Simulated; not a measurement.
## Quasiparticle gap of BP (honeycomb multilayer)

Wanted: the gap of BP (honeycomb multilayer) with a many-body correction, and the time that it takes.

Calculated with an electronic-structure code; PBE, then G0W0 on it, plane waves, PAW.

### 1. Starting point

The cell holds 6 atoms: 3 B and 3 P. Cell: a = 3.202 Å, b = 3.202 Å, c = 38.700 Å, α = 90.0°, β = 90.0°, γ = 120.0°. Regions: layer 1 (BP-hc), 2 atoms (1 B and 1 P); layer 2 (BP-hc), 2 atoms (1 B and 1 P); layer 3 (BP-hc), 2 atoms (1 B and 1 P). Vacuum lies along c.

The structure was relaxed with PBE-D3(BJ). The runs that relaxed it are not among those shown. The Coulomb interaction is cut off across the vacuum.

### 2. Bands along the symmetry lines

Levels along a band path and on the mesh show where this functional puts the band edges.

This step: DFT, PBE, plane waves, PAW; PAW set soft_1.

Input file input.yaml:

```yaml
crystal:
  lattice:
    - [3.2018234382, 0.0, 0.0]
    - [-1.6009117191, 2.7728604359, 0.0]
    - [0.0, 0.0, 38.7]
  atoms:
    - { symbol: B, position: [0.3333333333, 0.6666666667, 0.3999521592] }
    - { symbol: P, position: [0.6666666667, 0.3333333333, 0.3999618847] }
    - { symbol: B, position: [0.6666666667, 0.3333333333, 0.5] }
    - { symbol: P, position: [0.3333333333, 0.6666666667, 0.5] }
    - { symbol: B, position: [0.3333333333, 0.6666666667, 0.6000478408] }
    - { symbol: P, position: [0.6666666667, 0.3333333333, 0.6000381153] }
  periodic: [true, true, false]
kpoints:
  mp_grid: { grid: [9, 9, 1] }
  band_path:
    path:
      - [0, 0, 0]
      - [0.5, 0, 0]
      - [0.3333333333333, 0.3333333333333, 0]
      - [0, 0, 0]
    npoints: 10
hamiltonian:
  xc: pbe
  pseudopotentials: { kind: paw, paw: { folder: soft_1 } }
scf:
  occupations: { method: fermi_dirac, width: 0.02 }
  n_extra_bands: 6
output:
  eigenvalues: true
  write_density: true
  write_potential: true
  elf: true
  volumetric_format: npy
```

Command:

```console
$ dft run input.yaml --threads 8 --pin off --max-ram 17510MiB --backend cpu --events-out ev --progress --plain --runs-dir out
```

Numbers of over 12 decimals in the logs are rounded to 6 here.

What it wrote:

```text
scf.n_extra_bands = 6 over 12 filled bands (N_el = 24.0): the run solves 18 bands
Engine: dft, aarch64-unknown-linux-gnu
Pseudopotentials: kind: paw
Pseudopotential: B, paw, valence charge 3, recommended cutoff 420 eV (normal), soft_1/B.paw
Pseudopotential: P, paw, valence charge 5, recommended cutoff 420 eV (normal), soft_1/P.paw
Functional definition: PBE
  parameter kappa = 0.804
  parameter beta = 0.066725
  exchange = pbe_x(kappa = kappa, mu = beta*pi^2/3)
  correlation = pbe_c(beta = beta)
Crystal: 6 atoms, lattice volume = 343.587 Å³
Basis set: ecut = 420 eV, 6801 PW (Γ)
Bands: 18, of which v1, the nominal top of the filled ones, is band 12 counted from 1 (11 counted from 0)
Symmetry: 12 space group operations
Space group: P-6m2 (ITA 187), of the structure as read, at distance tolerance 7.0e-5 Å
k-points: 12 of 81 (time reversal used)
Non-local potential: B, projectors of the file, l = 0: 2, l = 1: 2, l = 2: 1
Non-local potential: P, projectors of the file, l = 0: 2, l = 1: 2, l = 2: 1
PAW form: soft (Blöchl's): semilocal exchange-correlation on the pseudo side does not see the compensation charge
PAW one-centre angular grid: B, 110 points (default); XC on 64 Gauss nodes
PAW one-centre angular grid: P, 110 points (default); XC on 64 Gauss nodes
Initial density: superposition of atomic densities (neutral atoms: chi_scale 0, normalization atom)
Initial wavefunctions: pseudopotential atomic-orbital guess
Functional: x = pbe(κ = 0.804, μ = 0.219515), c = pbe(β = 0.066725)
SCF iter   1: F=—  HF=-2737.411603 eV  |F-HF|=—  |Δ(HF+E_count)|=         —  Δρ=4.25e-2  dr2=7.44e0  ethr=3.10e-3  ⟨swp⟩=15.7  Hψ=2445  notcnv=0
preconditioner: auto → LDOS  [metal: Δε(μ)=0.004 eV  Ē_g=10.101 eV  σ=0.020 eV  W_gap=0.05  n_scr=20 (ndim 8)  ℏωp=9.8 eV  f_vac=0.672  D(μ)=1.23/eV (n_scr^D=8)  β→1.0]
SCF iter   2: F=—  HF=-2736.056987 eV  |F-HF|=—  |Δ(HF+E_count)|=    1.35e0  Δρ=2.70e-2  dr2=3.51e0  ethr=3.10e-3  ⟨swp⟩=5.3  Hψ=763  notcnv=0  defer=17
preconditioner: auto → Resta (q_TF=auto, 1.751 Å⁻¹)  ε∞=2.0  [insulator: Δε(μ)=1.033 eV  Ē_g=9.760 eV  σ=0.020 eV  W_gap=1.00  n_scr=20 (ndim 8)  ℏωp=9.8 eV  f_vac=0.683  D(μ)=0.00/eV (n_scr^D=0)  ε∞_Penn≈2.0  vacuum switching on, ρ_ref=6.9e-3 e/Å³  β→0.5]
SCF iter   3: F=—  HF=-2734.979290 eV  |F-HF|=—  |Δ(HF+E_count)|=    1.08e0  Δρ=4.15e-3  dr2=5.19e-2  ethr=3.10e-3  ⟨swp⟩=4.5  Hψ=660  notcnv=0  defer=14
SCF iter   4: F=—  HF=-2734.980364 eV  |F-HF|=—  |Δ(HF+E_count)|=   1.07e-3  Δρ=1.49e-3  dr2=7.84e-3  ethr=2.16e-4  ⟨swp⟩=4.9  Hψ=626  notcnv=0  defer=14
SCF iter   5: F=—  HF=-2734.980608 eV  |F-HF|=—  |Δ(HF+E_count)|=   2.44e-4  Δρ=3.93e-4  dr2=4.43e-4  ethr=3.26e-5  ⟨swp⟩=5.8  Hψ=555  notcnv=0  defer=14
SCF iter   6: F=—  HF=-2734.981063 eV  |F-HF|=—  |Δ(HF+E_count)|=   4.55e-4  Δρ=1.21e-4  dr2=1.10e-4  ethr=1.84e-6  ⟨swp⟩=3.8  Hψ=501  notcnv=0  defer=14
SCF iter   7: F=—  HF=-2734.981059 eV  |F-HF|=—  |Δ(HF+E_count)|=   3.92e-6  Δρ=3.99e-5  dr2=6.03e-6  ethr=4.60e-7  ⟨swp⟩=2.4  Hψ=338  notcnv=0  defer=14
SCF iter   8: F=—  HF=-2734.981032 eV  |F-HF|=—  |Δ(HF+E_count)|=   2.74e-5  Δρ=1.55e-5  dr2=1.10e-6  ethr=2.51e-8  ⟨swp⟩=2.9  Hψ=432  notcnv=0  defer=14
SCF iter   9: F=-2734.981032 eV  HF=-2734.981032 eV  |F-HF|=3.20e-8  |Δ(HF+E_count)|=   6.05e-7  Δρ=1.74e-6  dr2=1.26e-8  ethr=4.17e-10  ⟨swp⟩=14.5  Hψ=1602  notcnv=0
SCF 1 converged in 9 iterations: F = -2734.981032 eV  dr2 = 1.26e-8
  greatest PAW one-centre occupation: 0.768 electrons in one spin orbital (limit 2), on the P atom at site 5 (counted from 0), in its partial waves of l = 0
NSCF: frozen V_eff on 31 k-points
WARN: The output density's exchange-correlation potential varies sharply where the density is thin. Do not read a vacuum level from v_tot or v_xc, or from such a field of the output density. On a cell that repeats whose density bears no net charge and no dipole along the vacuum's axis use v_es (v_loc + v_h of the components); under efield.dipole_correction with no amplitude use v_es + v_field, which holds any externa [...]
SCF converged after 9 iterations
Free energy (F): -2734.981032 eV
Harris-Foulkes:  -2734.981032 eV  (|F-HF|=3.20e-8)
Internal energy: -2734.981032 eV  (E = F + TS)
E sigma→0 (E₀):  -2734.981032 eV
Fermi energy:    -4.727975 eV
--- Per-component energies (eV) ---
  E_band       = -268.496881
  E_kinetic    = 354.078673
  E_local      = -35588.822331  (includes V_loc(G=0)·N_el)
  E_nonlocal   = 122.322037
  E_hartree    = 17585.639016
  E_xc         = -315.632377
  E_vxc        = -296.398198  (∫ρ·V_xc dr)
  E_paw        = -1909.270255  (= ΣΔE_a)
  E_vpaw       = -30.954499  (= ΣTr[D̂ρ^β])
  E_aug_tail   = 0.000016  (compensation charges beyond the density's cutoff)
  E_ewald      = 17016.704188
  E_smearing   = -0.000000  (= −TS)
  E_closure    = 0.000000  (closes the sum)
  Σ components = -2734.981032   (vs F -2734.981032, Δ=0.00e0)
--- Band table (eV; the first three rows and the last of 12) ---
  k-point 0: bands = [... 8 lower, -6.7953, -6.7953, -6.7759, -6.7759, -1.4427 (-1.4427°), -0.9143 (-0.9149°), -0.5194, -0.5194, ... 2 higher]
  k-point 1: bands = [... 8 lower, -7.6714, -7.1778, -7.1423, -7.1206, -1.2645 (-1.2646°), -0.8753 (-0.8754°), -0.8408 (-0.8408°), -0.7116 (-0.7117°), ... 2 higher]
  k-point 2: bands = [... 8 lower, -7.8688, -7.8446, -7.8298, -7.8046, -1.5333, -1.4268, -1.3504, -0.4724 (-0.4724°), ... 2 higher]
  k-point 11: bands = [... 8 lower, -11.3946, -5.4050, -5.3890, -5.1518, -4.2965, -4.0306, -3.9881, 0.3060, ... 2 higher]
  ° read free of the cell's end (the report's vacuum.weakly_bound_levels)
```

Wall time 3.5 s (8 threads of Arm Neoverse V1, shared host); peak memory 0.69 GiB.

In the SCF lines HF is the Harris–Foulkes energy and dr2 the Hartree energy of the density residual, in eV; the loop may stop once dr2 is under the threshold and the program's other checks hold. Hψ counts applications of the Hamiltonian.

Numbers from this step:

* filled bands: 12
* gap: 0.8135 eV
* valence top at: k = (0.300, 0.300, 0.000)
* conduction bottom at: k = (0.383, 0.233, 0.000)
* least direct gap: 0.8464 eV
* cell height: 38.7 Å
* thickness between outer atoms: 7.744 Å
* ionisation potential (top face): 5.124 eV
* electron affinity (top face): 4.310 eV

Over mesh and path the gap is 0.813 eV, from k = (0.300, 0.300, 0.000) to k = (0.383, 0.233, 0.000). The least direct gap found is 0.846 eV, at k = (0.367, 0.267, 0.000). On the 9×9×1 mesh alone the same run gives 0.855 eV, so that mesh misses an edge of PBE: 0.855 − 0.813 = +0.042 eV. The program's warnings for this run: xc potential rough in thin density.

Electronic bands along the path, in eV, zero at the top of the highest nominally filled band:

| point | band 9 | band 10 | band 11 | band 12 | band 13 | band 14 | band 15 | band 16 |
| --- | --- | --- | --- | --- | --- | --- | --- | --- |
| Γ | -1.67 | -1.67 | -1.65 | -1.65 | 3.68 | 4.21 | 4.60 | 4.60 |
| halfway | -2.91 | -2.87 | -2.85 | -2.52 | 3.44 | 3.55 | 3.64 | 4.65 |
| M | -3.65 | -1.63 | -1.10 | -0.56 | 0.86 | 1.41 | 2.07 | 2.72 |
| halfway | -5.00 | -1.27 | -0.76 | -0.26 | 0.85 | 1.33 | 1.93 | 4.73 |
| K | -6.27 | -0.28 | -0.27 | -0.03 | 0.83 | 1.09 | 1.14 | 5.43 |
| halfway | -3.79 | -3.48 | -2.87 | -2.20 | 4.08 | 4.50 | 4.74 | 4.86 |
| Γ | -1.67 | -1.67 | -1.65 | -1.65 | 3.68 | 4.21 | 4.60 | 4.60 |

Valence density in the ca plane at fractional y = 0.333, with atoms of P and B within 0.2 Å of it. It is the smooth field of the valence electrons, not physical close to the nuclei.

Ten even steps from '0' (0.00 e/Å³) to '9' (0.76 e/Å³), each cell a mean:
```
00000000000000000002489852000024896310001379
00000000000000000013675773100025897310002586
00000000000000000013751474100025766310002572
00000000000000000012686873100025897310002587
00000000000000000001479852000024786310001369
00000000000000000001246531000013665210000246
00000000000000000001235421000013554210000134
00000000000000000001256531000013665210000246
```
Columns run along c (16.0 Å, from fractional 0.19 to 0.61 of the cell), rows up along a (3.2 Å). Atoms in or near the plane, at fractional coordinates: P at (0.40, 0.67), B at (0.50, 0.67), P at (0.60, 0.67).

ELF in the ca plane at fractional y = 0.333, with atoms of P and B within 0.2 Å of it. It is the smooth field of the valence electrons, not physical close to the nuclei.

Ten even steps from '0' (0.00) to '9' (0.81), each cell a mean:
```
00000000000000001358999998400268999751026999
00000000000000002579952499610256445641038972
00000000000000012589920189710254102541038950
00000000000000002479963599610257556641038984
00000000000000001257999997400368999851016899
00000000000000000124688874200367888751003678
00000000000000000013466653100356666641002456
00000000000000000125789875200368898751003689
```
Columns run along c (16.0 Å, from fractional 0.19 to 0.61 of the cell), rows up along a (3.2 Å). Atoms in or near the plane, at fractional coordinates: P at (0.40, 0.67), B at (0.50, 0.67), P at (0.60, 0.67).

(Part 1 of 2 ends here.)

[Paths, hosts, dates, memory and timing lines, banners, echoed tables and standing remarks are left out of the program output.]

[Logs are printed without paths, hosts, clocks, repeated set-up lines and the standing remarks that a program may print on its own settings, such as how far it seeks lower states.]

[Runs of the session that timed out or met a known fault of the program may be left out.]

[Cells called generated may have been cut or substituted from an entry of the Crystallography Open Database or the Materials Project.]

[Hosts, paths, dates, database ids (printed as entryN), source tags and the programs' standing remarks are cut or masked in the printed files.]
